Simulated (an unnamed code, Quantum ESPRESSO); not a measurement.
# Evanescent states of TlBr, caesium chloride type, lattice constant set to 4.118 Å, part 3 of 3

How good a tunnel barrier is TlBr, caesium chloride type, lattice constant set to 4.118 Å?

Quantum ESPRESSO 7.5; plane-wave DFT, LDA, GBRV ultrasoft pseudopotentials; cross-check by the unnamed code with PAW datasets.

So far. Step 2 (SCF with pw.x): The run needed 9 iterations to bring the estimated error under 1e-09 Ry.

## Step 4: Complex band structure, with ewind = 2.0 and epsproj = 0.001

Level of this step: complex band structure by pwcond; plane-wave DFT, LDA, GBRV ultrasoft pseudopotentials (Quantum ESPRESSO).

How much does a setting matter? One run is repeated with a change.

Input file cbs.w.in:

```
&inputcond
  outdir = './out'
  prefixl = 'scf'
  band_file = 'cbs.w'
  ikind = 0
  ewind = 2.0
  epsproj = 0.001
  nz1 = 7
  energy0 = 7.44
  denergy = -0.24
/
4
  0.00000000 0.00000000 1.00000000
  0.50000000 0.00000000 1.00000000
  0.50000000 0.50000000 1.00000000
  0.25000000 0.00000000 1.00000000
40
```

The run is started by

```console
> OMP_NUM_THREADS=1 mpirun -n 2 pwcond.x -in cbs.w.in > cbs.w.out
```

Numbers of over 12 decimals in the logs are rounded to 6 here.

Output:

```text
[banner, memory and clock lines left out]
Program PWCOND v.7.5 starts
[citation notice left out]

[...]
./out/scf.save/

[...]
negative rho (up, down):  4.997E-02 0.000E+00
     Reading collected, re-writing distributed wavefunctions

===== INPUT FILE containing the left lead =====

     GEOMETRY:

     lattice parameter (alat)  =       7.7819  a.u.
     the volume                =     471.2546 (a.u.)^3
     the cross section         =      60.5578 (a.u.)^2
     l of the unit cell        =       1.0000 (alat)
     number of atoms/cell      =            2
     number of atomic types    =            2

     crystal axes: (cart. coord. in units of alat)
               a(1) = (  1.0000  0.0000  0.0000 )
               a(2) = (  0.0000  1.0000  0.0000 )
               a(3) = (  0.0000  0.0000  1.0000 )

   Cartesian axes

     site n.     atom                  positions (alat units)
          1        Tl     tau(  1)=(  0.0000  0.0000  1.0000  )
          2        Br     tau(  2)=(  0.5000  0.5000  0.5000  )

     nr1s                      =           32
     nr2s                      =           32
     nr3s                      =           32
     nr1sx                     =           32
     nr2sx                     =           32
     nr3sx                     =           32
     nr1                       =           36
     nr2                       =           36
     nr3                       =           36
     nr1x                      =           36
     nr2x                      =           36
     nr3x                      =           36

 _______________________________
  Radii of nonlocal spheres:

     type       ibeta     ang. mom.          radius (alat units)
       Tl         1         0                    0.3023
       Tl         2         0                    0.3023
       Tl         3         1                    0.3023
       Tl         4         1                    0.3023
       Tl         5         2                    0.3023
       Tl         6         2                    0.3023
       Br         1         0                    0.2585
       Br         2         0                    0.2585
       Br         3         1                    0.2585
       Br         4         1                    0.2585
       Br         5         2                    0.2585
       Br         6         2                    0.2585
----- General information -----

----- Complex band structure calculation -----

     nrx                       =           32
     nry                       =           32
     nz1                       =            7

     energy0               =         7.4E+00
     denergy               =        -2.4E-01
     nenergy               =         40
     ecut2d                =         4.0E+01
     ewind                 =         2.0E+00
     epsproj               =         1.0E-03

     number of k_|| points=    4
                       cryst. coord.
        k(    1) = (   0.0000000   0.0000000), wk =   0.2500000
        k(    2) = (   0.5000000   0.0000000), wk =   0.2500000
        k(    3) = (   0.5000000   0.5000000), wk =   0.2500000
        k(    4) = (   0.2500000   0.0000000), wk =   0.2500000
----- Information about left lead -----

     nocros                   =           18
     noins                    =           18
     norb                     =           54
     norbf                    =           54
     nrz                      =           32

      iorb      type   ibeta   ang. mom.   m       position (alat)
        1        1       1        0        1   taunew(   1)=(  0.0000  0.0000  0.0000)
        2        1       2        0        1   taunew(   2)=(  0.0000  0.0000  0.0000)
[...]
54        1       6        2        5   taunew(  54)=(  0.0000  0.0000  1.0000)
    k slab    z(k)  z(k+1)     crossing(iorb=1,norb)
    1   0.0000 0.0312 0.0312   111111111111111111000000000000000000000000000000000000
    2   0.0312 0.0625 0.0312   111111111111111111000000000000000000000000000000000000
[...]
32   0.9688 1.0000 0.0312   000000000000000000000000000000000000111111111111111111
 ngper, shell number =          193          29
 ngper, n2d =          193          52
---  E-Ef =    7.4400000  k =    0.0000000   0.0000000
---  ie =          1  ik =          1
 Nchannels of the left tip =            2
 Right moving states:
   k1(2pi/a)   k2(2pi/a)   E-Ef (eV)
   0.0544403   0.0000000   7.4400000
   0.2126057  -0.0000000   7.4400000
 Left moving states:
   k1(2pi/a)   k2(2pi/a)   E-Ef (eV)
  -0.0544402   0.0000000   7.4400000
  -0.2126057   0.0000000   7.4400000

---  E-Ef =    7.2000000  k =    0.0000000   0.0000000
---  ie =          2  ik =          1
 Nchannels of the left tip =            2
 Right moving states:
   k1(2pi/a)   k2(2pi/a)   E-Ef (eV)
   0.0205578   0.0000000   7.2000000
   0.0799923  -0.0000000   7.2000000
 Left moving states:
   k1(2pi/a)   k2(2pi/a)   E-Ef (eV)
  -0.0205577   0.0000000   7.2000000
  -0.0799923   0.0000000   7.2000000
[... further energies and points left out ...]
---  E-Ef =   -1.6800000  k =    0.2500000   0.0000000
---  ie =         39  ik =          4
 Nchannels of the left tip =            2
 Right moving states:
   k1(2pi/a)   k2(2pi/a)   E-Ef (eV)
  -0.2709899  -0.0000000  -1.6800000
   0.4085659   0.0000000  -1.6800000
 Left moving states:
   k1(2pi/a)   k2(2pi/a)   E-Ef (eV)
   0.2709897  -0.0000000  -1.6800000
  -0.4085657   0.0000000  -1.6800000

---  E-Ef =   -1.9200000  k =    0.2500000   0.0000000
---  ie =         40  ik =          4
 Nchannels of the left tip =            0
 Right moving states:
   k1(2pi/a)   k2(2pi/a)   E-Ef (eV)
 Left moving states:
   k1(2pi/a)   k2(2pi/a)   E-Ef (eV)

[...]
```

The changed values were drawn from a wide range, not chosen for quality; the comparison shows what they did here together.

Beside the run it was changed from:

```tsv
quantity	this run	unchanged run	difference
peak of the smallest κ at the zone centre (Å⁻¹)	0.172	0.172	0
peak of the smallest κ at (1/2, 0) (Å⁻¹)	0.192	0.192	0
peak of the smallest κ at (1/2, 1/2) (Å⁻¹)	0.327	0.328	-0.0010
```

The physical values in this table move by up to 0.3 %.

## Step 5: Cross-check with the unnamed code

As a check, the same structure is run in the unnamed code.

Level of this step: plane-wave DFT, LDA, unnamed-code PAW (unnamed code).

Input file input.yaml:

```yaml
crystal:
  lattice:
    - [4.118, 0.0, 0.0]
    - [0.0, 4.118, 0.0]
    - [0.0, 0.0, 4.118]
  atoms:
    - { symbol: Tl, position: [0.0, 0.0, 0.0] }
    - { symbol: Br, position: [0.5, 0.5, 0.5] }
kpoints:
  mp_grid: { grid: [6, 6, 6] }
hamiltonian:
  xc: lda
scf:
  occupations: { method: fixed }
  convergence: { dr2_threshold: 1.0e-09 }
output:
  transmission:
    leads: [[0, 0]]
    kpoints: [[0, 0], [0.5, 0], [0.5, 0.5], [0.25, 0]]
    e_range: [-1.92, 7.44]
    de: 0.24
```

The run is started by

```console
> dft run input.yaml --threads 2 --pin off --max-ram 4096MiB --backend cpu --events-out ev --progress --plain --runs-dir out
```

Output:

```text
Engine: dft, x86_64-unknown-linux-gnu
Pseudopotentials: kind: paw
Pseudopotential: Tl, paw, valence charge 13, recommended cutoff 420 eV (normal), Tl.paw
Pseudopotential: Br, paw, valence charge 7, recommended cutoff 420 eV (normal), Br.paw
Functional definition: SPW92
  exchange = slater_x
  correlation = pw_c
Crystal: 2 atoms, lattice volume = 69.833 Å³
Basis set: ecut = 420 eV, 1357 PW (Γ)
Bands: 14, of which v1, the nominal top of the filled ones, is band 10 counted from 1 (9 counted from 0)
Symmetry: 48 space group operations
Space group: Pm-3m (ITA 221), of the structure as read, at distance tolerance 4.1e-5 Å
k-points: 20 of 216
Non-local potential: Tl, projectors of the file, l = 0: 2, l = 1: 2, l = 2: 2, l = 3: 1
Non-local potential: Br, projectors of the file, l = 0: 2, l = 1: 2, l = 2: 2
PAW form: soft (Blöchl's): semilocal exchange-correlation on the pseudo side does not see the compensation charge
PAW frozen core: Tl, regenerated for the run's functional, and the local potential with it (the file was generated under x = pbe(κ = 0.804, μ = 0.219515), c = pbe(β = 0.066725))
PAW frozen core: Br, regenerated for the run's functional, and the local potential with it (the file was generated under x = pbe(κ = 0.804, μ = 0.219515), c = pbe(β = 0.066725))
PAW one-centre angular grid: Tl, 590 points (default); XC on 64 Gauss nodes
PAW one-centre angular grid: Br, 110 points (default); XC on 64 Gauss nodes
Initial density: superposition of atomic densities (neutral atoms: chi_scale 0, normalization atom), corrected by the library's trained network
Initial wavefunctions: pseudopotential atomic-orbital guess
Functional: x = slater, c = lda
SCF iter   1: F=—  HF=-13841.721739 eV  |F-HF|=—  |Δ(HF+E_count)|=         —  Δρ=3.95e-3  dr2=1.05e-2  ethr=1.77e-3  ⟨swp⟩=4.8  Hψ=1269  notcnv=0  defer=29
preconditioner: auto → Resta (q_TF=auto, 2.215 Å⁻¹)  ε∞=3.5  [insulator: Δε(μ)=1.837 eV  Ē_g=12.540 eV  n_scr=18 (ndim 8)  ℏωp=19.9 eV  f_vac=0.000  ε∞_Penn≈3.5]
SCF iter   2: F=—  HF=-13841.716852 eV  |F-HF|=—  |Δ(HF+E_count)|=   4.89e-3  Δρ=2.13e-3  dr2=4.42e-3  ethr=5.23e-5  ⟨swp⟩=2.5  Hψ=652  notcnv=0  defer=35
SCF iter   3: F=—  HF=-13841.715706 eV  |F-HF|=—  |Δ(HF+E_count)|=   1.15e-3  Δρ=8.62e-4  dr2=6.60e-4  ethr=2.21e-5  ⟨swp⟩=2.0  Hψ=390  notcnv=0  defer=34
SCF iter   4: F=—  HF=-13841.715509 eV  |F-HF|=—  |Δ(HF+E_count)|=   1.97e-4  Δρ=2.39e-4  dr2=3.83e-5  ethr=3.30e-6  ⟨swp⟩=2.3  Hψ=413  notcnv=0  defer=27
SCF iter   5: F=—  HF=-13841.715504 eV  |F-HF|=—  |Δ(HF+E_count)|=   4.79e-6  Δρ=5.85e-5  dr2=5.86e-6  ethr=1.91e-7  ⟨swp⟩=2.0  Hψ=480  notcnv=0  defer=5
SCF iter   6: F=—  HF=-13841.715508 eV  |F-HF|=—  |Δ(HF+E_count)|=   3.07e-6  Δρ=1.46e-5  dr2=2.42e-7  ethr=2.93e-8  ⟨swp⟩=2.0  Hψ=480  notcnv=0  defer=4
SCF iter   7: F=—  HF=-13841.715504 eV  |F-HF|=—  |Δ(HF+E_count)|=   3.85e-6  Δρ=3.74e-6  dr2=1.76e-8  ethr=1.21e-9  ⟨swp⟩=2.4  Hψ=420  notcnv=0  defer=1
SCF iter   8: F=-13841.715504 eV  HF=-13841.715504 eV  |F-HF|=5.02e-10  |Δ(HF+E_count)|=   4.63e-9  Δρ=6.82e-7  dr2=6.48e-10  ethr=5.00e-12  ⟨swp⟩=3.1  Hψ=1187  notcnv=0
SCF 1 converged in 8 iterations: F = -13841.715504 eV  dr2 = 6.48e-10
  greatest PAW one-centre occupation: 0.966 electrons in one spin orbital (limit 2), on the Tl atom at site 0 (counted from 0), in its partial waves of l = 2
transmission: 7 of 28 steps passed
transmission: 14 of 28 steps passed
transmission: 21 of 28 steps passed
transmission: 28 of 28 steps passed
SCF converged after 8 iterations
Free energy (F): -13841.715504 eV
Harris-Foulkes:  -13841.715504 eV  (|F-HF|=5.02e-10)
Internal energy: -13841.715504 eV  (E = F + TS)
E sigma→0 (E₀):  -13841.715504 eV
Fermi energy:    3.500703 eV
--- Per-component energies (eV) ---
  E_band       = -68.703516
  E_kinetic    = 462.887399
  E_local      = -1296.717771  (includes V_loc(G=0)·N_el)
  E_nonlocal   = 393.550399
  E_hartree    = 450.733451
  E_xc         = -488.797825
  E_vxc        = -245.992882  (∫ρ·V_xc dr)
  E_paw        = -12026.830139  (= ΣΔE_a)
  E_vpaw       = -283.897308  (= ΣTr[D̂ρ^β])
  E_aug_tail   = 0.000032  (compensation charges beyond the density's cutoff)
  E_ewald      = -1336.606000
  E_core_change = 0.064950  (= ΣΔE_core)
  E_smearing   = -0.000000  (= −TS)
  E_closure    = 0.000000  (closes the sum)
  Σ components = -13841.715504   (vs F -13841.715504, Δ=0.00e0)
--- Band table (eV; the first three rows and the last of 20) ---
  k-point 0: bands = [... 6 lower, -1.0627, 2.6263, 2.6263, 2.6263, 10.2397, 10.2397, 10.2397, 10.6097]
  k-point 1: bands = [... 6 lower, -1.1876, 2.6988, 2.7228, 2.7228, 8.4318, 9.9639, 9.9639, 10.7881]
  k-point 2: bands = [... 6 lower, -1.4502, 2.9310, 2.9310, 3.0671, 6.4324, 9.4031, 9.4031, 11.2828]
  k-point 19: bands = [... 6 lower, 0.5877, 2.0675, 2.0675, 2.0675, 5.8429, 5.8429, 5.8429, 15.5255]
--- Transmission ---
  basis      : 145 plane waves across, 7 finite elements along
  points     : 4, as listed
  energies   : 40 from -1.920000 to 7.440000 eV about the Fermi level, 0.240000 eV apart; the leads are filled to 0.950950 eV, and channels, transmission and decay are at 0.960000 eV
  crystal 0  : Tl1Br1, at the sites [0, 0], period 4.1180 Å: whole cells are its period
    offset         : up to 0.0000 Å between an atom of the period and one for which it stands
    channels       : 0.000000e0 a spin
    conductance    : none, the energies end too early or step too widely for 300 K: set another output.transmission.e_range or a lower de, or, where they end at an eighth of basis.ecutwfc, a higher one
    slowest decay  : 0.1702 /Å at (0.0000, 0.0000)
```

Wall time 18 s (2 threads); peak memory 0.43 GiB; 23 s of CPU time.

Numbers from this step:

```
free energy                                      : -13841.7155 eV
gap by band count                                : 1.902 eV
symmetry operations                              : 48
slowest decay at the grid energy nearest mid-gap : 0.1702 Å⁻¹
peak of the smallest κ at the zone centre        : 0.1714 Å⁻¹
peak of the smallest κ at (1/2, 0)               : 0.1920 Å⁻¹
peak of the smallest κ at (1/2, 1/2)             : 0.3279 Å⁻¹
peak of the smallest κ at (1/4, 0)               : 0.4003 Å⁻¹
valence top, on the run's zero                   : 3.501 eV
```

K across = (0, 0) in the cell's reciprocal vectors; values within 0.0025 1/Å of each other count once, columns are sorted by size at each energy, a dash where no further value was kept. Im kz of the slowest decaying states against energy, zero at the highest filled level of the SCF mesh:

```tsv
energy (eV)	decay 1 (Å⁻¹)	decay 2 (Å⁻¹)	decay 3 (Å⁻¹)
-1.92	0.504	0.671	1.50
-1.44	0.428	0.525	1.49
-0.96	0.225	0.277	1.46
-0.48	0.447	1.43	-
-0.24	0.301	0.475	1.42
0.00	0.00238	0.402	0.494
0.24	0.129	0.462	0.507
0.72	0.171	0.523	0.531
1.20	0.159	0.529	0.566
1.68	0.0998	0.530	0.580
2.16	0.526	0.581	1.28
2.64	0.518	0.570	1.25
2.88	0.512	0.561	1.23
3.36	0.499	0.535	1.15
3.84	0.481	0.497	1.07
4.32	0.446	0.460	0.987
4.80	0.372	0.436	0.896
5.28	0.253	0.407	0.797
5.76	0.373	0.685	1.000
6.00	0.355	0.621	0.976
6.48	0.313	0.470	0.924
6.96	0.0296	0.213	0.230
7.44	0.227	0.366	0.799
```

K across = (0, 0) in the cell's reciprocal vectors. Re kz of states that move upwards against energy, zero at the highest filled level of the SCF mesh:

```tsv
energy (eV)	channel 1 (Å⁻¹)	channel 2 (Å⁻¹)	channel 3 (Å⁻¹)
-1.92	-	-	-
-1.68	-	-	-
-1.44	-	-	-
-1.20	-	-	-
-0.96	-	-	-
-0.72	0.330	0.330	0.340
-0.48	0.486	0.653	0.653
-0.24	0.596	-	-
0.00	-	-	-
0.24	-	-	-
0.72	-	-	-
0.96	-	-	-
1.20	-	-	-
1.44	-	-	-
1.68	-	-	-
1.92	-0.733	-	-
2.16	-0.647	-	-
2.40	-0.596	-	-
2.64	-0.554	-	-
2.88	-0.516	-	-
3.12	-0.481	-	-
3.36	-0.448	-	-
3.60	-0.416	-	-
3.84	-0.386	-	-
4.08	-0.356	-	-
4.32	-0.327	-	-
4.56	-0.298	-	-
4.80	-0.270	-	-
5.28	-0.213	-	-
5.52	-0.185	-	-
5.76	-0.588	-0.588	-0.156
6.00	-0.462	-0.462	-0.126
6.24	-0.357	-0.357	-0.0944
6.48	-0.246	-0.246	-0.0600
6.72	-0.0641	-0.0641	-0.0133
6.96	-	-	-
7.20	0.0352	0.181	-
7.44	0.0859	0.349	-
```

K across = (1/2, 0) in the cell's reciprocal vectors; values within 0.0025 1/Å of each other count once, columns are sorted by size at each energy, a dash where no further value was kept. The Im kz of the slowest decaying states by energy, zero at the highest filled level of the SCF mesh:

```tsv
energy (eV)	decay 1 (Å⁻¹)	decay 2 (Å⁻¹)	decay 3 (Å⁻¹)
-1.92	1.14	1.15	1.17
-1.44	1.03	1.11	1.13
-0.96	0.834	1.08	1.10
-0.48	0.248	1.05	1.07
-0.24	0.115	0.487	1.03
0.00	0.00244	0.155	0.679
0.24	0.178	0.183	0.769
0.72	0.192	0.314	0.861
1.20	0.174	0.407	0.904
1.68	0.111	0.496	0.865
2.16	0.630	0.821	0.850
2.64	0.707	0.777	0.797
2.88	0.681	0.755	0.768
3.36	0.623	0.706	0.711
3.84	0.553	0.634	0.669
4.32	0.451	0.549	0.627
4.80	0.105	0.443	0.562
5.28	0.184	0.291	0.544
5.76	0.113	0.212	0.500
6.00	0.172	0.216	0.478
6.48	0.207	0.226	0.428
6.96	0.0615	0.173	0.248
7.44	0.0833	0.207	0.254
```

K across = (1/2, 1/2) in the cell's reciprocal vectors; values within 0.0025 1/Å of each other count once, columns are sorted by size at each energy, a dash where no further value was kept. The Im kz of the slowest decaying states by energy, zero at the highest filled level of the SCF mesh:

```tsv
energy (eV)	decay 1 (Å⁻¹)	decay 2 (Å⁻¹)	decay 3 (Å⁻¹)
-1.92	0.343	0.346	-
-1.68	0.251	0.359	-
-1.20	0.199	0.375	-
-0.96	0.264	0.377	-
-0.72	0.302	0.376	-
-0.24	0.148	0.339	0.365
0.00	0.237	0.346	0.356
0.24	0.290	0.345	0.348
0.72	0.315	0.335	0.356
0.96	0.295	0.321	0.378
1.20	0.272	0.302	0.395
1.68	0.213	0.244	0.418
1.92	0.172	0.201	0.425
2.16	0.115	0.135	0.430
2.64	0.435	1.38	-
2.88	0.435	1.36	-
3.36	0.431	1.33	-
3.60	0.427	1.32	-
3.84	0.421	1.30	-
4.32	0.407	1.27	-
4.56	0.397	1.26	-
4.80	0.120	0.387	1.24
5.28	0.22	0.361	1.21
5.52	0.250	0.346	1.19
5.76	0.273	0.329	1.17
6.24	0.288	0.306	1.13
6.48	0.263	0.318	1.11
6.72	0.234	0.326	1.09
7.20	0.0699	0.156	0.337
7.44	0.0893	0.340	1.03
```

K across = (1/4, 0) in the cell's reciprocal vectors; values within 0.0025 1/Å of each other count once, columns are sorted by size at each energy, a dash where no further value was kept. Table of Im kz of the slowest decaying states by energy, zero at the highest filled level of the SCF mesh:

```tsv
energy (eV)	decay 1 (Å⁻¹)	decay 2 (Å⁻¹)	decay 3 (Å⁻¹)
-1.92	0.173	0.804	1.06
-1.68	0.747	1.04	1.42
-1.44	0.103	0.678	1.01
-1.20	0.111	0.590	0.982
-0.96	0.0462	0.462	0.951
-0.72	0.199	0.919	1.35
-0.48	0.885	1.33	1.45
-0.24	0.345	0.849	1.32
0.00	0.170	0.479	0.810
0.24	0.248	0.555	0.770
0.72	0.339	0.639	0.688
0.96	0.367	0.650	0.665
1.20	0.386	0.616	0.684
1.44	0.397	0.587	0.697
1.68	0.400	0.562	0.706
1.92	0.397	0.540	0.712
2.16	0.386	0.520	0.715
2.40	0.370	0.501	0.715
2.64	0.345	0.480	0.713
2.88	0.308	0.458	0.709
3.12	0.247	0.432	0.702
3.36	0.246	0.399	0.694
3.60	0.322	0.352	0.684
3.84	0.252	0.342	0.671
4.08	0.238	0.342	0.656
4.32	0.271	0.326	0.639
4.56	0.284	0.287	0.620
4.80	0.192	0.288	0.596
5.28	0.360	0.535	0.672
5.52	0.405	0.493	0.627
5.76	0.432	0.435	0.561
6.00	0.319	0.438	0.454
6.24	0.0464	0.218	0.466
6.48	0.0952	0.407	0.471
6.72	0.112	0.443	0.461
6.96	0.114	0.411	0.467
7.20	0.0993	0.381	0.459
7.44	0.0516	0.351	0.446
```

## Step 6: Worked from the printed numbers

T falls as exp(−2κd). With κ = 0.171 1/Å, 10 Å of barrier pass exp(−2 × 0.171 × 10) = 0.033 of that channel, interfaces aside.

## Step 7: What came out

- gap on the SCF mesh: 1.90 eV
- smallest κ at mid-gap among the four k points, at the zone centre: 0.171 Å⁻¹
- peak of the smallest κ in the stop band at the zone centre: 0.172 Å⁻¹
- peak of the smallest κ in the stop band at (1/2, 0): 0.192 Å⁻¹
- peak of the smallest κ in the stop band at (1/2, 1/2): 0.328 Å⁻¹
- peak of the smallest κ in the stop band at (1/4, 0): 0.401 Å⁻¹
- energy of the peak at the zone centre, over the highest filled level: 0.72 eV
- peak at the zone centre by the unnamed code: 0.171 Å⁻¹

With a gap of 1.90 eV on the mesh, the smallest κ at mid-gap among the four k points, at the zone centre is 0.171 Å⁻¹ (LDA, GBRV ultrasoft). For a barrier with the Fermi level at mid-gap the slowest state found, at the zone centre, loses a factor of ten in probability every 6.7 Å or so. Stop bands away from the zone centre are mostly wider than the gap, so their peaks can lie above the conduction bottom. At the zone centre pwcond's peak is 0.172 and the unnamed code's 0.171 1/Å, 0 % apart. A semilocal gap is too small, often by a third to a half and by more in narrow-gap crystals, so real barriers decay faster. Spin-orbit coupling is left out; depending on the atoms that carry the levels of interest, it can split and shift them by tenths of an eV to an eV or more.

[Logs are printed without paths, hosts, clocks, repeated set-up lines and the standing remarks that a program may print on its own settings, such as how far it seeks lower states.]

[Hosts, paths, dates, database ids (printed as entryN), source tags and the programs' standing remarks are cut or masked in the printed files.]

[Maps of the electrostatic potential energy from the unnamed code leave out the sawtooth potential of an applied field or a dipole correction, so their vacuum need not be flat; planar profiles and work functions include it.]
